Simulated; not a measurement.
# Simulated STM of HfGe2N4, 3 layers, AA', part 2 of 4

Aim: Tersoff-Hamann images and vacuum spectra of HfGe2N4, 3 layers, AA'.

Plane-wave DFT, PBE-D3(BJ), built-in PAW (the session's first sound run).

So far. Step 2 (Relaxing the slab): The lattice constant a goes from 3.020 to 3.137 Å.

## (3) Band densities for the images

This step: plane-wave DFT, PBE-D3(BJ), built-in PAW; Tersoff-Hamann images.

In the Tersoff-Hamann model the current follows the density of the states between the Fermi level and the bias, at the tip's place. That density is a faint tail, so the mesh is dense, empty bands are added and converged tightly, and narrow windows give the spectrum.

The cell differs from the one that the last finished run ended in (c 90.241 → 44.070 Å).

Input file input.yaml:

```yaml
crystal:
  lattice:
    - [3.1368191531, 0.0, 0.0]
    - [-1.5684095766, 2.7165650737, 0.0]
    - [0.0, 0.0, 44.0696588698]
  atoms:
    - { symbol: "N", position: [0.0, 0.0, 0.1928764646] }
    - { symbol: Ge, position: [0.3333333333, 0.6666666667, 0.205951449] }
    - { symbol: "N", position: [0.3333333333, 0.6666666667, 0.2483788673] }
    - { symbol: Hf, position: [0.0, 0.0, 0.2760173976] }
    - { symbol: "N", position: [0.3333333333, 0.6666666667, 0.3036380988] }
    - { symbol: Ge, position: [0.3333333333, 0.6666666667, 0.3460211765] }
    - { symbol: "N", position: [0.0, 0.0, 0.3587354935] }
    - { symbol: "N", position: [0.3333333333, 0.6666666667, 0.4172887061] }
    - { symbol: Ge, position: [0.0, 0.0, 0.4299939438] }
    - { symbol: "N", position: [0.0, 0.0, 0.4723781533] }
    - { symbol: Hf, position: [0.3333333333, 0.6666666667, 0.5] }
    - { symbol: "N", position: [0.0, 0.0, 0.5276218467] }
    - { symbol: Ge, position: [0.0, 0.0, 0.5700060562] }
    - { symbol: "N", position: [0.3333333333, 0.6666666667, 0.5827112939] }
    - { symbol: "N", position: [0.0, 0.0, 0.6412645065] }
    - { symbol: Ge, position: [0.3333333333, 0.6666666667, 0.6539788235] }
    - { symbol: "N", position: [0.3333333333, 0.6666666667, 0.6963619012] }
    - { symbol: Hf, position: [0.0, 0.0, 0.7239826024] }
    - { symbol: "N", position: [0.3333333333, 0.6666666667, 0.7516211327] }
    - { symbol: Ge, position: [0.3333333333, 0.6666666667, 0.794048551] }
    - { symbol: "N", position: [0.0, 0.0, 0.8071235354] }
kpoints:
  mp_grid: { grid: [24, 24, 1] }
hamiltonian:
  xc: pbe
  dispersion: d3bj
scf:
  occupations: { method: fermi_dirac, width: 0.05 }
  convergence: { dr2_threshold: 1.0e-09 }
  n_extra_bands: 31
efield:
  axis: 3
  dipole_correction: true
  ramp_position: 0.97
  ramp_width: 0.06
output:
  band_densities:
    - { e_range: [-0.8, 0] }
    - { e_range: [-2.0, 0] }
    - { e_range: [-3.0, 0] }
    - { e_range: [0, 0.8] }
    - { e_range: [0, 2.0] }
    - { e_range: [0, 3.0] }
    - { e_range: [-3.0, -2.8] }
    - { e_range: [-2.8, -2.6] }
    - { e_range: [-2.6, -2.4] }
    - { e_range: [-2.4, -2.2] }
    - { e_range: [-2.2, -2.0] }
    - { e_range: [-2.0, -1.8] }
    - { e_range: [-1.8, -1.6] }
    - { e_range: [-1.6, -1.4] }
    - { e_range: [-1.4, -1.2] }
    - { e_range: [-1.2, -1.0] }
    - { e_range: [-1.0, -0.8] }
    - { e_range: [-0.8, -0.6] }
    - { e_range: [-0.6, -0.4] }
    - { e_range: [-0.4, -0.2] }
    - { e_range: [-0.2, 0.0] }
    - { e_range: [0.0, 0.2] }
    - { e_range: [0.2, 0.4] }
    - { e_range: [0.4, 0.6] }
    - { e_range: [0.6, 0.8] }
    - { e_range: [0.8, 1.0] }
    - { e_range: [1.0, 1.2] }
    - { e_range: [1.2, 1.4] }
    - { e_range: [1.4, 1.6] }
    - { e_range: [1.6, 1.8] }
    - { e_range: [1.8, 2.0] }
    - { e_range: [2.0, 2.2] }
    - { e_range: [2.2, 2.4] }
    - { e_range: [2.4, 2.6] }
    - { e_range: [2.6, 2.8] }
    - { e_range: [2.8, 3.0] }
  band_residual_tolerance: 0.0001
  dos: { projected: true, e_range: [-5, 4] }
  write_potential: true
  write_density: true
  volumetric_format: npy
```

Command:

```
$ dft run input.yaml --threads 4 --pin off --max-ram 12288MiB --backend cpu --events-out ev --progress --plain --runs-dir out
```

Numbers of over 12 decimals in the logs are rounded to 6 here.

The log of the run:

```text
[...]
Crystal: 21 atoms, lattice volume = 375.534 Å³
Basis set: ecut = 420 eV, 7263 PW (Γ)
Bands: 142, of which v1, the nominal top of the filled ones, is band 111 counted from 1 (110 counted from 0)
Symmetry: 6 space group operations
k-points: 61 of 576 (time reversal used)
[...]
SCF iter   1: F=—  HF=-77555.747876 eV  |F-HF|=—  |Δ(HF+E_count)|=         —  Δρ=6.16e-3  dr2=2.13e-1  ethr=1.77e-3  p=0.000 e·Å  D=3.09e-13 V/Å  ΔV_dip=-0.00 eV  dr2_dipole=5.78e-8  V_vac-E_F(+/−)=5.85/5.85 eV  ⟨swp⟩=6.8  Hψ=31909  notcnv=0  defer=1072
efield: sawtooth ramp at fractional position 0.9700 (set: `efield.ramp_position`, or a place that a band, a saddle search or an elastic batch's reference lends), width 0.0600; the density the first Hamiltonian is built on has a dipole p = 0.000 e·Å; the dipole correction subtracts the counter field D = 3.09e-13 V/Å, which shifts the + side's vacuum level by -0.00 eV against the − side's; the planar-averaged density in the ramp window peaks in size at 3.8e-5 e/Å³
[...]
SCF iter   2: F=—  HF=-77555.728689 eV  |F-HF|=—  |Δ(HF+E_count)|=   1.92e-2  Δρ=2.93e-3  dr2=4.20e-2  ethr=9.60e-5  p=-0.000 e·Å  D=-4.23e-5 V/Å  ΔV_dip=0.00 eV  dr2_dipole=1.56e-7  V_vac-E_F(+/−)=5.68/5.67 eV  ⟨swp⟩=2.0  Hψ=14456  notcnv=0  defer=1339
[...]
SCF iter  13: F=-77555.726211 eV  HF=-77555.726211 eV  |F-HF|=2.18e-10  |Δ(HF+E_count)|=  5.09e-10  Δρ=2.82e-7  dr2=4.05e-10  ethr=1.00e-12  p=0.000 e·Å  D=1.79e-7 V/Å  ΔV_dip=-0.00 eV  dr2_dipole=3.80e-12  V_vac-E_F(+/−)=5.78/5.78 eV  ⟨swp⟩=1.9  Hψ=21452  notcnv=0
SCF 1 converged in 13 iterations: F = -77555.726211 eV  dr2 = 4.05e-10
[...]
SCF converged after 13 iterations
Free energy (F): -77555.726211 eV
[...]
Internal energy: -77555.726211 eV  (E = F + TS)
E sigma→0 (E₀):  -77555.726211 eV
Entropy (-TS):   -0.000000 eV (-0.000 meV/atom)
Fermi energy:    6.830739 eV
Dipole field:    D = -0.000002 V/Å  (p = -0.000004 e·Å, saw-weighted, corrected)
Work function:   Φ+ = 5.7807 eV   Φ− = 5.7807 eV
Levels:          The Fermi level and band energies are counted from a zero that moves with the ramp; work functions are not
[...]
--- Band table (eV; the first three rows and the last of 61) ---
  k-point 0: bands = [... 107 lower, 5.2439, 5.2439, 5.6871, 6.1303, 7.3600, 7.5310, 7.7091, 8.4599, ... 27 higher]
  k-point 1: bands = [... 107 lower, 5.2171, 5.3598, 5.7429, 6.1445, 7.5088, 7.6649, 7.8335, 8.5755, ... 27 higher]
  k-point 2: bands = [... 107 lower, 5.1555, 5.4991, 5.8199, 6.1470, 7.8649, 7.9904, 8.1316, 8.8730, ... 27 higher]
  k-point 60: bands = [... 107 lower, 5.0833, 5.7346, 5.7856, 5.7924, 8.3680, 8.3797, 8.3820, 10.8008, ... 27 higher]
--- Band densities, each state counted as filled ---
  window                                       electrons  max residual (eV)  cut levels
  e_range: [-0.8, 0]                            0.190972             1.1e-6           0
  e_range: [-2, 0]                             13.250000             1.1e-6           0
  e_range: [-3, 0]                             26.250000             1.1e-6           0
  e_range: [0, 0.8]                             0.027778             2.5e-5           0
  e_range: [0, 2]                               6.135417             4.0e-5           0
  e_range: [0, 3]                              10.031250             4.0e-5           0
  e_range: [-3, -2.8]                           1.538194             8.3e-7           0
  e_range: [-2.8, -2.6]                         2.833333             9.0e-7           0
  e_range: [-2.6, -2.4]                         3.229167             8.0e-7           0
  e_range: [-2.4, -2.2]                         2.295139             6.5e-7           0
  e_range: [-2.2, -2]                           3.104167             6.4e-7           0
  e_range: [-2, -1.8]                           3.829861             6.9e-7           0
  e_range: [-1.8, -1.6]                         3.993056             7.3e-7           0
  e_range: [-1.6, -1.4]                         1.857639             7.0e-7           0
  e_range: [-1.4, -1.2]                         2.041667             8.1e-7           0
  e_range: [-1.2, -1]                           1.086806             8.1e-7           0
  e_range: [-1, -0.8]                           0.250000             5.6e-7           0
  e_range: [-0.8, -0.6]                         0.190972             1.1e-6           0
  e_range: [-0.6, -0.4]                         0.000000                  -           0
  e_range: [-0.4, -0.2]                         0.000000                  -           0
  e_range: [-0.2, 0]                            0.000000                  -           0
  e_range: [0, 0.2]                             0.000000                  -           0
  e_range: [0.2, 0.4]                           0.000000                  -           0
  e_range: [0.4, 0.6]                           0.003472             2.3e-5           0
  e_range: [0.6, 0.8]                           0.024306             2.5e-5           0
  e_range: [0.8, 1]                             1.222222             2.0e-5           0
  e_range: [1, 1.2]                             2.479167             2.6e-5           0
  e_range: [1.2, 1.4]                           1.062500             4.0e-5           0
  e_range: [1.4, 1.6]                           0.708333             1.3e-5           0
  e_range: [1.6, 1.8]                           0.552083             2.2e-5           0
  e_range: [1.8, 2]                             0.083333             5.0e-6           0
  e_range: [2, 2.2]                             0.062500             9.2e-6           0
  e_range: [2.2, 2.4]                           0.166667             8.4e-6           0
  e_range: [2.4, 2.6]                           0.656250             7.4e-6           0
  e_range: [2.6, 2.8]                           1.718750             5.5e-6           0
  e_range: [2.8, 3]                             1.291667             7.3e-6           0
```

The job ended after 3.9 min (4 threads of Arm Neoverse V1, shared host; peak memory 3.6 GiB).

Numbers from this step:

* dipole along the normal: -3.60e-6 e·Å
* decay constant at -0.8 V: 1.290 Å⁻¹
* decay constant at -2 V: 1.499 Å⁻¹
* decay constant at -3 V: 1.509 Å⁻¹
* decay constant at +0.8 V: 1.121 Å⁻¹
* decay constant at +2 V: 1.095 Å⁻¹
* decay constant at +3 V: 0.9857 Å⁻¹

Tip height over the top atom over a1 and a2. Constant current at the density 9.086e-07 e/Å^3, sample bias +0.8 V.

Ten even steps from '_' (2.969 Å) to '@' (3.034 Å):
```
______..::--====++************++====--::..______
____..::--==++++**##########**++++==--::..______
....::--==++****####%%%%####****++==--::....____
..::--==++****##%%%%%%%%%%##****++==--::........
::--==++**####%%%%@@@@%%%%####**++==--::::....::
--==++****##%%@@@@@@@@@@%%##****++==--::::::::::
====++**##%%@@@@@@@@@@@@%%##**++====--::::::::--
==++**##%%%%@@@@@@@@@@%%%%##**++====----::----==
++**####%%@@@@@@@@@@@@%%####**++==------------==
++**##%%%%@@@@@@@@@@%%%%##**++====----------====
****##%%%%%%@@@@%%%%%%##****++====--------====++
****####%%%%%%%%%%####****++====----------====++
****################****++======--------======++
++********##********++++======----------======++
++++++********++++++========------------========
====++++++++++==========------------------======
==================----------------------------==
------------------------------------------------
::::::::::::::::----------------------------::::
..........::::::::--------======--------::::::::
..____......::::------============------::::....
________....::::----==============----::::....__
________..::::--======++++++++======--::::..____
______....::--====++++******++++====--::....____
```
Columns: a1 from 0 to 0.958; rows upwards: a2 from 0 to 0.958.

Tip height over the top atom over a1 and a2. Constant current at the density 7.623e-06 e/Å^3, sample bias +3 V.

Ten even steps from '_' (4.489 Å) to '@' (4.506 Å):
```
@@@@@@%%%%########************########%%%%@@@@@@
@@@@%%%%%%%%######################%%%%%%%%@@@@@@
%%%%%%%%%%%%%%%%%%%%%%%%%%%%%%%%%%%%%%%%%%%%%%%%
%%%%%%%%%%%%%%%%%%%%%%%%%%%%%%%%%%%%%%%%%%%%%%%%
####%%%%%%%%%%@@@@@@@@@@@@%%%%%%%%%%############
######%%%%%%@@@@@@@@@@@@@@%%%%%%################
**####%%%%@@@@@@@@@@@@@@@@%%%%####******++++****
**####%%%%@@@@@@@@@@@@@@%%%%####**++++++++++++++
++**##%%%%@@@@@@@@@@@@%%%%##**++++============++
++**##%%%%@@@@@@@@@@%%%%##**++====----------====
++**##%%%%@@@@@@@@%%%%##**++====::::::::::::====
++**##%%%%@@@@@@%%%%##**++==--::::......::::--==
++**##%%%%%%%%%%%%##**++==--::............::--==
++**##%%%%%%%%%%##**++==--::....______....::--==
++####%%%%%%%%####++====::....________....::====
**####%%%%%%####**++==::::..__________..::::==++
**##%%%%%%%%##**++==--::....________....::--==++
####%%%%%%####**++==--::....______....::--==++**
##%%%%%%%%####**++==--::............::--==++**##
%%%%%%%%%%####++++==--::::......::::--==++++####
%%@@@@%%%%####++++==--::::::::::::--==++++####%%
@@@@@@%%%%####**++======------======++**####%%%%
@@@@@@%%%%####**++++============++++**####%%%%@@
@@@@@@%%%%####****++++++++++++++****####%%%%@@@@
```
Columns: a1 from 0 to 0.958; rows upwards: a2 from 0 to 0.958.

Tip height over the top atom over a1 and a2. Constant current at the density 4.842e-08 e/Å^3, sample bias -0.8 V.

Ten even steps from '0' (4.495 Å) to '9' (4.510 Å):
```
998765442211112244567899
987755432211122345577899
877554322111122345577888
765543221111122345567777
655432211111122345566776
544322111011122344555555
443221110011122344445544
322211100011122233444443
222111000011122222333322
211111111111112222222222
111111111111111111111111
111111111111111000000011
112222222211100000000001
222222222221100000000011
223333332221000000000012
344444443221000000000122
445555443221000000001223
555555544321000000012344
667766544321000000123445
777776554321000001234556
888877554321000012345577
999877544221101122445778
999876543221111223456789
999876543221112234567899
```
Columns: a1 from 0 to 0.958; rows upwards: a2 from 0 to 0.958.

Tip height over the top atom over a1 and a2. Constant current at the density 1.045e-04 e/Å^3, sample bias -3 V.

Values in Å, 12 rows by 16 columns, each cell a mean:
```
3.14 3.12 3.10 3.07 3.02 2.98 2.94 2.92 2.93 2.95 3.00 3.03 3.08 3.11 3.13 3.14
3.11 3.09 3.06 3.02 2.98 2.94 2.91 2.91 2.93 2.96 3.01 3.04 3.08 3.10 3.12 3.12
3.06 3.04 3.00 2.97 2.93 2.90 2.89 2.90 2.93 2.96 3.01 3.04 3.07 3.08 3.09 3.08
3.01 2.98 2.95 2.92 2.89 2.88 2.88 2.90 2.93 2.96 2.99 3.01 3.03 3.04 3.04 3.03
2.95 2.93 2.91 2.90 2.89 2.88 2.89 2.90 2.93 2.94 2.96 2.98 2.99 2.99 2.98 2.97
2.92 2.92 2.91 2.91 2.91 2.91 2.91 2.92 2.92 2.93 2.93 2.93 2.94 2.93 2.93 2.93
2.94 2.95 2.96 2.96 2.96 2.95 2.94 2.93 2.92 2.91 2.90 2.90 2.90 2.90 2.91 2.92
2.99 3.00 3.01 3.01 3.01 2.99 2.97 2.95 2.92 2.90 2.88 2.88 2.89 2.91 2.94 2.96
3.05 3.06 3.06 3.06 3.04 3.02 2.99 2.96 2.92 2.89 2.88 2.89 2.92 2.95 2.99 3.02
3.10 3.10 3.10 3.09 3.06 3.04 2.99 2.96 2.92 2.90 2.91 2.93 2.97 3.01 3.05 3.07
3.13 3.13 3.12 3.10 3.07 3.03 2.98 2.95 2.92 2.91 2.94 2.97 3.02 3.06 3.09 3.11
3.14 3.14 3.12 3.09 3.05 3.01 2.97 2.94 2.92 2.93 2.97 3.01 3.06 3.09 3.12 3.14
```
Columns: a1 from 0 to 0.958; rows upwards: a2 from 0 to 0.958.

Density over a1 and a2. Constant height 4.5 Å over the top atom, sample bias +3 V.

Ten even steps from '0' (7.46 × 1e-6 e/Å³) to '9' (7.72 × 1e-6 e/Å³):
```
998887766666666667788899
988887777777777777888899
888887777777777778888888
888888888888888888888888
777788899999988877777777
677788999999988777666666
667789999999987766655556
667789999999877665544455
567789999998776554444445
567789999987765433333334
567789999877654322222234
567789998776543221112234
567788887765432110011234
567788877654321000001234
567788776543210000001234
667787766532210000012235
677887765432100000012345
678887665432100000123456
788887654432110011234456
888887654432211122344567
888887654432222223445678
999887655433333334556788
999887665544444455667889
999887666555555566678899
```
Columns: a1 from 0 to 0.958; rows upwards: a2 from 0 to 0.958.

The local density of states 4 A over the top atom by energy, zero at the Fermi level of the run, which the smearing sets inside the gap; values in e/(Å³ eV):

| energy (eV) | mean over the cell | over N (atom 21) | over Ge (atom 20) |
| --- | --- | --- | --- |
| -2.90 | 4.2e-7 | 4.9e-7 | 3.9e-7 |
| -2.70 | 1.2e-6 | 1.4e-6 | 1.2e-6 |
| -2.30 | 1.6e-6 | 1.9e-6 | 1.4e-6 |
| -2.10 | 4.2e-6 | 4.7e-6 | 3.9e-6 |
| -1.70 | 3.3e-6 | 5.4e-6 | 2.1e-6 |
| -1.50 | 1.9e-6 | 2.8e-6 | 1.4e-6 |
| -1.30 | 3.4e-6 | 4.4e-6 | 2.9e-6 |
| -0.90 | 9.4e-7 | 1.0e-6 | 9.0e-7 |
| -0.70 | 8.9e-7 | 9.3e-7 | 8.7e-7 |
| -0.50 | 0 | 0 | 0 |
| -0.10 | 0 | 0 | 0 |
| 0.10 | 0 | 0 | 0 |
| 0.50 | 6.0e-8 | 5.9e-8 | 6.1e-8 |
| 0.70 | 4.4e-7 | 4.4e-7 | 4.5e-7 |
| 0.90 | 1.3e-6 | 1.3e-6 | 1.4e-6 |
| 1.30 | 1.5e-6 | 1.5e-6 | 1.5e-6 |
| 1.50 | 2.7e-6 | 2.7e-6 | 2.8e-6 |
| 1.70 | 3.0e-6 | 3.0e-6 | 3.1e-6 |
| 2.10 | 1.6e-6 | 1.5e-6 | 1.6e-6 |
| 2.30 | 6.0e-6 | 5.9e-6 | 6.2e-6 |
| 2.70 | 2.8e-5 | 2.8e-5 | 2.9e-5 |
| 2.90 | 3.1e-5 | 3.1e-5 | 3.2e-5 |

States from -3 to 0 eV. The planar mean of the window's density by height over the top atom:

| height over the top atom (Å) | planar mean of the window's density (e/Å³) |
| --- | --- |
| 1.50 | 0.00939 |
| 1.75 | 0.00445 |
| 2.00 | 0.00211 |
| 2.25 | 1.0e-3 |
| 2.50 | 4.7e-4 |
| 2.75 | 2.2e-4 |
| 3.00 | 1.0e-4 |
| 3.25 | 4.9e-5 |
| 3.50 | 2.3e-5 |
| 3.75 | 1.1e-5 |
| 4.00 | 5.1e-6 |
| 4.25 | 2.4e-6 |
| 4.50 | 1.1e-6 |
| 4.75 | 5.3e-7 |
| 5.00 | 2.5e-7 |
| 5.25 | 1.2e-7 |
| 5.50 | 5.7e-8 |
| 5.75 | 2.7e-8 |
| 6.00 | 1.3e-8 |
| 6.25 | 6.3e-9 |
| 6.50 | 3.1e-9 |
| 6.75 | 1.5e-9 |

Projected DOS per atom over height of the atomic layer and energy from the Fermi level. Layers: N Ge N Hf N Ge N N Ge N Hf N Ge N N Ge N Hf N Ge N from below.

Values in states/eV, 12 rows by 16 columns, each cell a mean:
```
0.25 0.19 0.09 0.10 0.29 0.23 0.28 0.07 0.07 0.28 0.23 0.29 0.10 0.09 0.19 0.25
0.39 0.32 0.17 0.17 0.47 0.34 0.47 0.12 0.12 0.47 0.34 0.47 0.17 0.17 0.32 0.39
0.03 0.03 0.01 0.02 0.04 0.03 0.04 0.01 0.01 0.04 0.03 0.04 0.02 0.01 0.03 0.03
0.08 0.10 1.25 0.19 0.08 0.08 0.08 0.71 0.71 0.08 0.08 0.08 0.19 1.25 0.10 0.08
0.01 0.02 0.19 0.03 0.01 0.01 0.01 0.13 0.13 0.01 0.01 0.01 0.03 0.19 0.02 0.01
0.00 0.00 0.00 0.00 0.00 0.00 0.00 0.00 0.00 0.00 0.00 0.00 0.00 0.00 0.00 0.00
0.17 0.10 0.07 0.17 0.14 0.30 0.06 0.13 0.13 0.06 0.30 0.14 0.17 0.07 0.10 0.17
0.94 0.63 0.60 0.92 0.41 0.96 0.30 0.87 0.87 0.30 0.96 0.41 0.92 0.60 0.63 0.94
0.57 0.66 0.79 1.06 0.38 0.70 0.31 1.02 1.02 0.31 0.70 0.38 1.06 0.79 0.66 0.57
0.33 0.29 0.42 0.45 0.22 0.44 0.19 0.50 0.50 0.19 0.44 0.22 0.45 0.42 0.29 0.33
0.51 0.31 0.38 0.36 0.35 0.56 0.26 0.39 0.39 0.26 0.56 0.35 0.36 0.38 0.31 0.51
0.79 0.69 0.79 0.84 0.62 0.90 0.51 0.84 0.84 0.51 0.90 0.62 0.84 0.79 0.69 0.79
```
Columns: height of the atomic layer (Å) from 8.5 to 35.6 (not evenly spaced); rows upwards: energy from the Fermi level (eV) from -4.97 to 3.92.

Band density in the ca plane at fractional y = 0.667, with atoms of Ge and N and Hf within 0.2 Å of it.

Values in units of 1e-2 Å⁻³, 5 rows by 16 columns, each cell a mean:
```
0.0 0.0 0.0 0.0 0.1 0.0 0.0 0.0 0.0 0.0 0.0 0.0 0.0 0.0 0.0 0.0
0.0 0.0 0.0 0.1 0.0 0.0 0.0 0.0 0.0 0.0 0.0 0.0 0.0 0.0 0.0 0.0
0.0 0.2 1.1 0.5 0.0 0.0 0.1 0.4 0.1 0.2 0.2 0.0 0.0 0.0 0.0 0.0
0.0 0.4 2.0 0.9 0.0 0.1 0.2 0.8 0.2 0.4 0.3 0.1 0.0 0.0 0.0 0.0
0.0 0.1 0.1 0.1 0.0 0.0 0.0 0.0 0.0 0.0 0.0 0.0 0.0 0.0 0.0 0.0
```
Columns run along c (16.0 Å, from fractional 0.53 to 0.89 of the cell), rows up along a (3.1 Å). Atoms in or near the plane, at fractional coordinates: N at (0.58, 0.33), Ge at (0.65, 0.33), N at (0.70, 0.33), N at (0.75, 0.33), Ge at (0.79, 0.33).

(Continued in part 3 of 4.)

[Logs are printed without paths, hosts, clocks, repeated set-up lines and the standing remarks that a program may print on its own settings, such as how far it seeks lower states.]

[Hosts, paths, dates, database ids (printed as entryN), source tags and the programs' standing remarks are cut or masked in the printed files.]
